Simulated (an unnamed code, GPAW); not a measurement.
# A 6-layer slab of Rh(111): converging a work function

Wanted: a convergence study on the slab a 6-layer slab of Rh(111).

Method: unnamed-code plane waves; slab in vacuum with a dipole correction, relaxation, in the first sound run; inputs show where later runs differ, in GPAW 26.7.0 and the unnamed code.

Most raw output is cut from this account.

## Step 1: Starting point

The cell holds 6 atoms: 6 Rh. Its edges and angles: a = 2.687 Å, b = 2.687 Å, c = 28.970 Å, α = 90.0°, β = 90.0°, γ = 60.0°. Vacuum lies along c.

## Step 2: Relaxing the atoms

Forces are removed first; all later runs use this geometry. The lowest 3 atoms are held at bulk positions and keep their forces.

input.yaml

```yaml
crystal:
  lattice:
    - [2.6870057685, 0.0, 0.0]
    - [1.3435028843, 2.3270152556, 0.0]
    - [0.0, 0.0, 28.9696551146]
  atoms:
    - { symbol: Rh, position: [0.3333333333, 0.3333333333, 0.3106699049] }
    - { symbol: Rh, position: [0.6666666667, 0.6666666667, 0.386401943] }
    - { symbol: Rh, position: [0.0, 0.0, 0.462133981] }
    - { symbol: Rh, position: [0.3333333333, 0.3333333333, 0.537866019] }
    - { symbol: Rh, position: [0.6666666667, 0.6666666667, 0.613598057] }
    - { symbol: Rh, position: [0.0, 0.0, 0.6893300951] }
kpoints:
  mp_grid: { grid: [13, 13, 1] }
hamiltonian:
  xc: pbe
scf:
  occupations: { method: fermi_dirac, width: 0.1 }
efield:
  axis: 3
  dipole_correction: true
  ramp_width: 0.05
relax:
  f_tol: 0.02
  max_steps: 60
  constraints: [{ sites: [0, 1, 2] }]
output:
  write_potential: true
  write_density: true
  volumetric_format: npy
```

Command:

```console
> dft run input.yaml --threads 4 --pin off --max-ram 8192MiB --backend cpu --events-out ev --progress --plain --runs-dir out
```

Wall time 18 s (4 threads of Intel Xeon Platinum 8488C (Sapphire Rapids), shared host); peak memory 0.66 GiB; 67 s of CPU time.

Step by step:

| step | energy less that of the first step (eV) | largest force component (eV/Å) |
| --- | --- | --- |
| 1 | 0.0000 | 0.2112 |
| 2 | -0.0067 | 0.1113 |
| 3 | -0.0086 | 0.0087 |
| 4 | -0.0086 | 0.0087 |

Forces are held to the 6 operations that the run works with; a distortion that breaks them can't arise in this run.

The atoms that moved most (Å):

| atom | dx | dy | dz | length |
| --- | --- | --- | --- | --- |
| Rh5 | 0.000 | 0.000 | 0.056 | 0.056 |
| Rh6 | 0.000 | 0.000 | 0.044 | 0.044 |
| Rh4 | 0.000 | 0.000 | 0.043 | 0.043 |

The relaxed structure:

```cif
data_structure
_symmetry_space_group_name_H-M 'P 1'
_symmetry_Int_Tables_number 1
_cell_length_a 2.6870
_cell_length_b 2.6870
_cell_length_c 28.9697
_cell_angle_alpha 90.000
_cell_angle_beta 90.000
_cell_angle_gamma 60.000
_cell_volume 181.14
loop_
_atom_site_label
_atom_site_type_symbol
_atom_site_fract_x
_atom_site_fract_y
_atom_site_fract_z
_atom_site_occupancy
Rh1 Rh 0.33333 0.33333 0.31067 1
Rh2 Rh 0.66667 0.66667 0.38640 1
Rh3 Rh 0.00000 0.00000 0.46213 1
Rh4 Rh 0.33333 0.33333 0.53936 1
Rh5 Rh 0.66667 0.66667 0.61555 1
Rh6 Rh 0.00000 0.00000 0.69086 1
```

This step gave:

```yaml
free_energy: -38415.8732 eV
smearing_term_ts: 0.3124 eV
symmetry_operations: 6
upper_work_function: 5.145 eV
lower_work_function: 5.146 eV
dipole_along_the_normal: 4.65e-5 e·Å
dipole_field: 4.65e-5 V/Å
vacuum_level_above: 12.55 eV
vacuum_level_below: 12.55 eV
```

The electrostatic potential energy of an electron (with the applied field's), less the Fermi level, planar mean oscillates, so the rows of the table below give means over windows of 2.17 Å about each position, cut where the curve ends. Its maxima inside the range that stand out by 2 % of the span (Å: eV): 10.1: -0.686, 12.3: -0.825, 14.5: -0.452, 16.7: -0.849, 19.0: -0.790. Its minima: 9.0: -26.1, 11.2: -26.3, 13.3: -26.1, 15.6: -26.3, 17.8: -26.4, 20.0: -26.1.

The electrostatic potential energy of an electron (with the applied field's), less the Fermi level, planar mean by z; means over each step:

| z (Å) | electrostatic potential energy of an electron (with the applied field's), less the Fermi level, planar mean (eV) |
| --- | --- |
| 1.08 | 5.15 |
| 3.25 | 5.15 |
| 5.42 | 5.13 |
| 7.59 | -0.0306 |
| 9.77 | -12.9 |
| 11.93 | -13.2 |
| 14.11 | -12.7 |
| 16.27 | -13.1 |
| 18.45 | -13.2 |
| 20.62 | -10.3 |
| 22.79 | 5.02 |
| 24.95 | 5.14 |
| 27.12 | 5.15 |

The valence density, planar mean oscillates, so the rows of the table below give means over windows of 2.17 Å about each position, cut where the curve ends. Its maxima inside the range that stand out by 2 % of the span (Å: e/Å³): 9.0: 2.50, 11.2: 2.51, 13.3: 2.49, 15.6: 2.51, 17.8: 2.52, 20.0: 2.50. Its minima: 10.1: 0.328, 12.3: 0.326, 14.5: 0.305, 16.7: 0.325, 19.0: 0.337.

Table of valence density, planar mean by z; means over each step:

| z (Å) | valence density, planar mean (e/Å³) |
| --- | --- |
| 3.25 | 0 |
| 5.42 | 5.8e-4 |
| 7.59 | 0.293 |
| 9.77 | 1.23 |
| 11.93 | 1.23 |
| 14.11 | 1.20 |
| 16.27 | 1.23 |
| 18.45 | 1.25 |
| 20.62 | 1.07 |
| 22.79 | 0.00491 |
| 24.95 | 1.6e-5 |

The relaxation lowered the energy of the cell by 0.00858 eV.

## Step 3: The slab's potential

The work function is the vacuum plateau of the electrostatic potential less the Fermi level; a dipole layer lets the two faces have plateaus of their own.

This step: GPAW, PAW setups; slab in vacuum (GPAW 26.7.0).

run.py

```python
import json
import numpy as np
from ase import Atoms
from gpaw import GPAW, PW

slab = Atoms(
    ['Rh', 'Rh', 'Rh', 'Rh', 'Rh', 'Rh'],
    positions=[
        [1.34350, 0.77567, 9.00000],
        [2.68701, 1.55134, 11.19393],
        [0.00000, 0.00000, 13.38786],
        [1.34350, 0.77567, 15.62499],
        [2.68701, 1.55134, 17.83219],
        [-0.00000, -0.00000, 20.01384]],
    cell=[[2.68701, -0.0, 0.0], [1.3435, 2.32702, 0.0], [0.0, 0.0, 28.96966]],
    pbc=[True, True, False])

slab.calc = GPAW(mode=PW(400), xc='PBE', kpts={'size': (13, 13, 1), 'gamma': True},
                 occupations={'name': 'fermi-dirac', 'width': 0.1}, nbands='140%',
                 convergence={'density': 1e-05}, maxiter=200,
                 poissonsolver={'dipolelayer': 'xy'},
                 symmetry={'tolerance': 1e-3}, txt='slab.txt')
result = {}
energy = slab.get_potential_energy()
fermi = slab.calc.get_fermi_level()
v = slab.calc.get_electrostatic_potential().mean((0, 1)) - fermi
n = slab.calc.get_pseudo_density().mean((0, 1))
L = slab.cell[2, 2]
z = np.arange(len(v)) * L / len(v)
low, high = slab.positions[:, 2].min(), slab.positions[:, 2].max()
below, above = np.interp([low - 6.8, high + 6.8], z, v)
slopes = [np.interp(x, z, np.gradient(v, z)) for x in (low - 6.8, high + 6.8)]
eps = np.array([[slab.calc.get_eigenvalues(k, s) for k in range(len(slab.calc.get_ibz_k_points()))]
                for s in range(slab.calc.get_number_of_spins())]) - fermi
top, bottom = eps[eps < 0].max(), eps[eps > 0].min()
dipole = slab.get_dipole_moment()[2]
print(f'energy {energy:.4f} eV, Fermi level {fermi:.4f} eV, dipole {dipole:.5f} e A')
print(f'potential 6.8 A off the faces, from the Fermi level: lower {below:.4f} eV, upper {above:.4f} eV')
print(f'slope of the potential there: lower {slopes[0]:.5f}, upper {slopes[1]:.5f} eV/A')
print(f'nearest levels on the mesh: {top:.4f} and {bottom:.4f} eV')
print('magnetic moment', round(slab.get_magnetic_moment(), 3))
result.update(energy=energy, fermi=fermi, dipole=dipole, below=below, above=above, slopes=slopes, edges=[top, bottom],
              z=z.tolist(), v=v.tolist(), n=n.tolist(), positions=slab.positions.tolist(),
              forces=slab.get_forces(apply_constraint=False).tolist(), moments=slab.get_magnetic_moments().tolist())
json.dump(result, open('result.json', 'w'))
```

Command:

```console
> OMP_NUM_THREADS=1 OPENBLAS_NUM_THREADS=1 python run.py
```

This step gave:

- dipole along the normal: -3.15e-4 e·Å
- levels nearest the Fermi level on the mesh: -0.002367, 0.008158 eV from the Fermi level
- upper work function: 5.120 eV
- lower work function: 5.121 eV

The electrostatic potential energy of an electron (without an applied field's), less the Fermi level, planar mean oscillates, so the rows of the table below give means over windows of 2.2 Å about each position, cut where the curve ends. Its maxima inside the range that stand out by 2 % of the span (Å: eV): 10.1: -0.627, 12.3: -0.908, 14.5: -0.480, 16.7: -0.722, 18.9: -0.811. Its minima: 9.0: -25.8, 11.2: -26.1, 13.4: -26.1, 15.7: -26.0, 17.8: -26.2, 20.1: -25.6.

Table of electrostatic potential energy of an electron (without an applied field's), less the Fermi level, planar mean by z; means over each step:

z (Å), electrostatic potential energy of an electron (without an applied field's), less the Fermi level, planar mean (eV) and a bar from the least value:
```
     1.10        5.1 ##############################
     3.30        5.1 ##############################
     5.50        5.1 ##############################
     7.70       -0.8 ####################
     9.90      -11.7 
    12.10      -11.9 
    14.30      -11.4 #
    16.50      -11.7 
    18.70      -11.9 
    20.90       -6.3 ##########
    23.10        5.1 ##############################
    25.30        5.1 ##############################
    27.50        5.1 ##############################
```

The pseudo valence density, planar mean oscillates, so the rows of the table below give means over windows of 2.15 Å about each position, cut where the curve ends. Its maxima inside the range that stand out by 2 % of the span (Å: e/Å³): 9.0: 2.59, 11.2: 2.59, 13.3: 2.50, 15.7: 2.58, 17.8: 2.60, 20.0: 2.55. Its minima: 10.1: 0.323, 12.2: 0.325, 14.6: 0.309, 16.7: 0.316, 18.9: 0.329.

The pseudo valence density, planar mean by z; means over each step:

| z (Å) | pseudo valence density, planar mean (e/Å³) |
| --- | --- |
| 3.22 | 0 |
| 5.37 | 5.1e-4 |
| 7.52 | 0.190 |
| 9.67 | 1.09 |
| 11.82 | 1.09 |
| 13.97 | 1.08 |
| 16.12 | 1.10 |
| 18.27 | 1.11 |
| 20.42 | 1.02 |
| 22.57 | 0.00866 |
| 24.72 | 3.0e-5 |

Force by atom:

| atom | x (eV/Å) | y (eV/Å) | z (eV/Å) | size |
| --- | --- | --- | --- | --- |
| Rh1 | 0.000 | 0.000 | -0.007 | 0.007 |
| Rh2 | 0.000 | 0.000 | -0.164 | 0.164 |
| Rh3 | 0.000 | 0.000 | 0.085 | 0.085 |
| Rh4 | 0.000 | 0.000 | 0.001 | 0.001 |
| Rh5 | 0.000 | 0.000 | -0.006 | 0.006 |
| Rh6 | 0.000 | 0.000 | 0.090 | 0.090 |

The potential is flat to 2.0e-4 eV/Å where it is read, so the vacuum is wide enough. The geometry is the other program's minimum; here the largest force on a free atom is 0.090 eV/Å.

## Step 4: Cutoff 200

The cutoff limits how sharply the smooth valence waves can vary, which tells mostly near the atoms.

Changes to run.py since step 3:

```diff
@@ -17,3 +17,3 @@
 
-slab.calc = GPAW(mode=PW(400), xc='PBE', kpts={'size': (13, 13, 1), 'gamma': True},
+slab.calc = GPAW(mode=PW(200), xc='PBE', kpts={'size': (13, 13, 1), 'gamma': True},
                  occupations={'name': 'fermi-dirac', 'width': 0.1}, nbands='140%',
```

The run finished. A setting was moved off its sound value on purpose, so it serves as a test and not as the result.

The fault put into the input: a cutoff under that of the base run: the energy of the cell lies 3.2 eV from the base value (ecut = 200).

The two runs compared:

| quantity | this run | sound run | difference |
| --- | --- | --- | --- |
| upper work function (eV) | 5.1543 | 5.1195 | 0.0348 |
| lower work function (eV) | 5.1561 | 5.1208 | 0.0353 |

The two runs differ clearly in the lower work function: 5.16 eV against 5.12 eV.

## Step 5: Cutoff 300

Changes to run.py since step 4:

```diff
@@ -17,3 +17,3 @@
 
-slab.calc = GPAW(mode=PW(200), xc='PBE', kpts={'size': (13, 13, 1), 'gamma': True},
+slab.calc = GPAW(mode=PW(300), xc='PBE', kpts={'size': (13, 13, 1), 'gamma': True},
                  occupations={'name': 'fermi-dirac', 'width': 0.1}, nbands='140%',
```

The run finished. A setting was moved off its sound value on purpose, so it serves as a test and not as the result.

The fault put into the input: a cutoff under that of the base run: the energy of the cell lies 1.5 eV from the base value (ecut = 300).

Side by side:

| quantity | this run | sound run | difference |
| --- | --- | --- | --- |
| upper work function (eV) | 5.1366 | 5.1195 | 0.0171 |
| lower work function (eV) | 5.1374 | 5.1208 | 0.0166 |

## Step 6: Cutoff 700: ecut = 700

Changes to run.py since step 5:

```diff
@@ -17,3 +17,3 @@
 
-slab.calc = GPAW(mode=PW(300), xc='PBE', kpts={'size': (13, 13, 1), 'gamma': True},
+slab.calc = GPAW(mode=PW(700), xc='PBE', kpts={'size': (13, 13, 1), 'gamma': True},
                  occupations={'name': 'fermi-dirac', 'width': 0.1}, nbands='140%',
```

This step gave:

| Item | Value |
| --- | --- |
| dipole along the normal | -2.94e-4 e·Å |
| levels nearest the Fermi level on the mesh | -0.002444, 0.009298 eV from the Fermi level |
| upper work function | 5.118 eV |
| lower work function | 5.119 eV |

The electrostatic potential energy of an electron (without an applied field's), less the Fermi level, planar mean oscillates, so the rows of the table below give means over windows of 2.21 Å about each position, cut where the curve ends. Its maxima inside the range that stand out by 2 % of the span (Å: eV): 10.1: -0.649, 12.2: -0.943, 14.5: -0.477, 16.7: -0.719, 18.9: -0.754. Its minima: 9.0: -25.8, 11.2: -26.2, 13.4: -26.1, 15.7: -25.8, 17.9: -26.2, 20.0: -25.8.

Table of electrostatic potential energy of an electron (without an applied field's), less the Fermi level, planar mean by z; means over each step:

| z (Å) | electrostatic potential energy of an electron (without an applied field's), less the Fermi level, planar mean (eV) |
| --- | --- |
| 1.10 | 5.12 |
| 3.31 | 5.12 |
| 5.53 | 5.10 |
| 7.73 | -1.30 |
| 9.95 | -11.7 |
| 12.16 | -12.0 |
| 14.37 | -11.4 |
| 16.57 | -11.8 |
| 18.79 | -12.0 |
| 21.00 | -5.14 |
| 23.21 | 5.08 |
| 25.41 | 5.12 |
| 27.62 | 5.12 |

The pseudo valence density, planar mean oscillates, so the rows of the table below give means over windows of 2.25 Å about each position, cut where the curve ends. Its maxima inside the range that stand out by 2 % of the span (Å: e/Å³): 9.0: 2.59, 11.3: 2.53, 13.4: 2.59, 15.6: 2.60, 17.9: 2.59, 20.0: 2.55. Its minima: 10.1: 0.324, 12.2: 0.325, 14.5: 0.302, 16.7: 0.316, 19.0: 0.335.

Table of pseudo valence density, planar mean by z; means over each step:

z (Å), pseudo valence density, planar mean (e/Å³) and a bar:
```
     3.38       0.00 
     5.62       0.00 
     7.88       0.53 ##############
    10.12       1.13 ##############################
    12.38       1.13 ##############################
    14.62       1.08 #############################
    16.88       1.11 ##############################
    19.12       1.13 ##############################
    21.38       0.29 ########
    23.62       0.00 
    25.88       0.00
```

Force by atom:

| atom | x (eV/Å) | y (eV/Å) | z (eV/Å) | size |
| --- | --- | --- | --- | --- |
| Rh1 | 0.000 | 0.000 | 0.000 | 0.000 |
| Rh2 | 0.000 | 0.000 | -0.161 | 0.161 |
| Rh3 | 0.000 | 0.000 | 0.082 | 0.082 |
| Rh4 | 0.000 | 0.000 | 0.004 | 0.004 |
| Rh5 | 0.000 | 0.000 | -0.007 | 0.007 |
| Rh6 | 0.000 | 0.000 | 0.083 | 0.083 |

The upper face's work function is 5.118 eV, against 5.120 eV in the first plane-wave PBE run at this geometry.

## Step 7: K mesh 4×4

The mesh in the plane samples the bands: a metal's Fermi level needs it dense, and band edges must lie on it.

Changes to run.py since step 6:

```diff
@@ -17,3 +17,3 @@
 
-slab.calc = GPAW(mode=PW(700), xc='PBE', kpts={'size': (13, 13, 1), 'gamma': True},
+slab.calc = GPAW(mode=PW(400), xc='PBE', kpts={'size': (4, 4, 1), 'gamma': True},
                  occupations={'name': 'fermi-dirac', 'width': 0.1}, nbands='140%',
```

The run finished with changed settings (kpts = [4, 4]); it serves as a test.

Side by side:

| quantity | this run | sound run | difference |
| --- | --- | --- | --- |
| upper work function (eV) | 5.0660 | 5.1195 | -0.0535 |
| lower work function (eV) | 5.0687 | 5.1208 | -0.0521 |

One result that differs is the upper work function, 5.07 eV against 5.12 eV.

## Step 8: K mesh 8×8

Changes to run.py since step 7:

```diff
@@ -17,3 +17,3 @@
 
-slab.calc = GPAW(mode=PW(400), xc='PBE', kpts={'size': (4, 4, 1), 'gamma': True},
+slab.calc = GPAW(mode=PW(400), xc='PBE', kpts={'size': (8, 8, 1), 'gamma': True},
                  occupations={'name': 'fermi-dirac', 'width': 0.1}, nbands='140%',
```

The run finished with changed settings (kpts = [8, 8]); it serves as a test.

The two runs compared:

| quantity | this run | sound run | difference |
| --- | --- | --- | --- |
| upper work function (eV) | 5.1432 | 5.1195 | 0.0237 |
| lower work function (eV) | 5.1450 | 5.1208 | 0.0242 |

## Step 9: K mesh 20×20: kpts = [20, 20]

Changes to run.py since step 8:

```diff
@@ -17,3 +17,3 @@
 
-slab.calc = GPAW(mode=PW(400), xc='PBE', kpts={'size': (8, 8, 1), 'gamma': True},
+slab.calc = GPAW(mode=PW(400), xc='PBE', kpts={'size': (20, 20, 1), 'gamma': True},
                  occupations={'name': 'fermi-dirac', 'width': 0.1}, nbands='140%',
```

Numbers from this step:

```
dipole along the normal                    : -3.34e-4 e·Å
levels nearest the Fermi level on the mesh : -0.01325, 0.01344 eV from the Fermi level
upper work function                        : 5.126 eV
lower work function                        : 5.127 eV
```

The electrostatic potential energy of an electron (without an applied field's), less the Fermi level, planar mean oscillates, so the rows of the table below give means over windows of 2.2 Å about each position, cut where the curve ends. Its maxima inside the range that stand out by 2 % of the span (Å: eV): 10.1: -0.629, 12.3: -0.907, 14.5: -0.482, 16.7: -0.721, 18.9: -0.812. Its minima: 9.0: -25.9, 11.2: -26.1, 13.4: -26.1, 15.7: -26.1, 17.8: -26.2, 20.1: -25.7.

Table of electrostatic potential energy of an electron (without an applied field's), less the Fermi level, planar mean by z; means over each step:

| z (Å) | electrostatic potential energy of an electron (without an applied field's), less the Fermi level, planar mean (eV) |
| --- | --- |
| 1.10 | 5.13 |
| 3.30 | 5.13 |
| 5.50 | 5.11 |
| 7.70 | -0.809 |
| 9.90 | -11.7 |
| 12.10 | -11.9 |
| 14.30 | -11.4 |
| 16.50 | -11.7 |
| 18.70 | -11.9 |
| 20.90 | -6.35 |
| 23.10 | 5.07 |
| 25.30 | 5.13 |
| 27.50 | 5.13 |

The upper face's work function is 5.126 eV, against 5.120 eV in the first plane-wave PBE run at this geometry.

## Step 10: Scheme Fermi-Dirac, smearing 0.3

Smearing changes the occupations near the Fermi level, and with them the level itself. Smearing helps the SCF of a metal converge, but it blurs occupations at band edges near the Fermi level.

Changes to run.py since step 9:

```diff
@@ -17,4 +17,4 @@
 
-slab.calc = GPAW(mode=PW(400), xc='PBE', kpts={'size': (20, 20, 1), 'gamma': True},
-                 occupations={'name': 'fermi-dirac', 'width': 0.1}, nbands='140%',
+slab.calc = GPAW(mode=PW(400), xc='PBE', kpts={'size': (13, 13, 1), 'gamma': True},
+                 occupations={'name': 'fermi-dirac', 'width': 0.3}, nbands='140%',
                  convergence={'density': 1e-05}, maxiter=200,
```

This step gave:

```
dipole along the normal                    : -2.58e-4 e·Å
levels nearest the Fermi level on the mesh : -0.009221, 6.73e-4 eV from the Fermi level
upper work function                        : 5.109 eV
lower work function                        : 5.112 eV
```

(Part 1 of 2 ends here.)

[Logs are printed without paths, hosts, clocks, repeated set-up lines and the standing remarks that a program may print on its own settings, such as how far it seeks lower states.]

[Hosts, paths, dates, database ids (printed as entryN), source tags and the programs' standing remarks are cut or masked in the printed files.]
